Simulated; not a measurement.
```
! title: I(V) of Ag(111) / 5.0 Å / 2 layers Cd(0001) / 5.0 Å / Ag(111)
! method: plane-wave DFT, PBE, PAW files; density and current solved under bias between two reservoirs (Landauer), atoms on ideal sites; PAW set soft_1
! program: unnamed code
! settings of one run: cutoff 420 eV, 8×8×1 k-mesh, Fermi-Dirac occupations, smearing width 0.1 eV, lead face Ag(111), film Cd(0001), film layers 2, gap left 5 Å, gap right 5 Å, PAW set soft 1
! cost: 2 runs, 15 min in all on 4 threads of Arm Neoverse V1, shared host (the runs of this entry)
! notes: The program’s warnings: xc potential rough in thin density. On every other k-point the current without the probe differs by up to 28 % (at 0.5 V), so the mesh isn’t converged.
! conductance at 0 V, with the probe: 3.1e13 S/m²
! current density at 0.5 V, with the probe: 1.71e13 A/m²
! voltage drop at 0.5 V, with the probe: 0.482 V
CELL_PARAMETERS angstrom
2.88938 0.00000 0.00000
-1.44469 2.50228 0.00000
0.00000 0.00000 74.16888
ATOMIC_POSITIONS crystal
Ag 0.00000 0.00000 0.09438
Ag 0.33333 0.66667 0.12619
Ag 0.66667 0.33333 0.15800
Ag 0.00000 0.00000 0.18980
Ag 0.33333 0.66667 0.22161
Ag 0.66667 0.33333 0.25342
Ag 0.00000 0.00000 0.28523
Ag 0.33333 0.66667 0.31704
Ag 0.66667 0.33333 0.34884
Ag 0.00000 0.00000 0.38065
Ag 0.33333 0.66667 0.41246
Cd 0.66667 0.33333 0.47987
Cd 0.33333 0.66667 0.52013
Ag 0.00000 0.00000 0.58754
Ag 0.33333 0.66667 0.61935
Ag 0.66667 0.33333 0.65116
Ag 0.00000 0.00000 0.68296
Ag 0.33333 0.66667 0.71477
Ag 0.66667 0.33333 0.74658
Ag 0.00000 0.00000 0.77839
Ag 0.33333 0.66667 0.81020
Ag 0.66667 0.33333 0.84200
Ag 0.00000 0.00000 0.87381
Ag 0.33333 0.66667 0.90562
```

[Logs are printed without paths, hosts, clocks, repeated set-up lines and the standing remarks that a program may print on its own settings, such as how far it seeks lower states.]

[Hosts, paths, dates, database ids (printed as entryN), source tags and the programs' standing remarks are cut or masked in the printed files.]
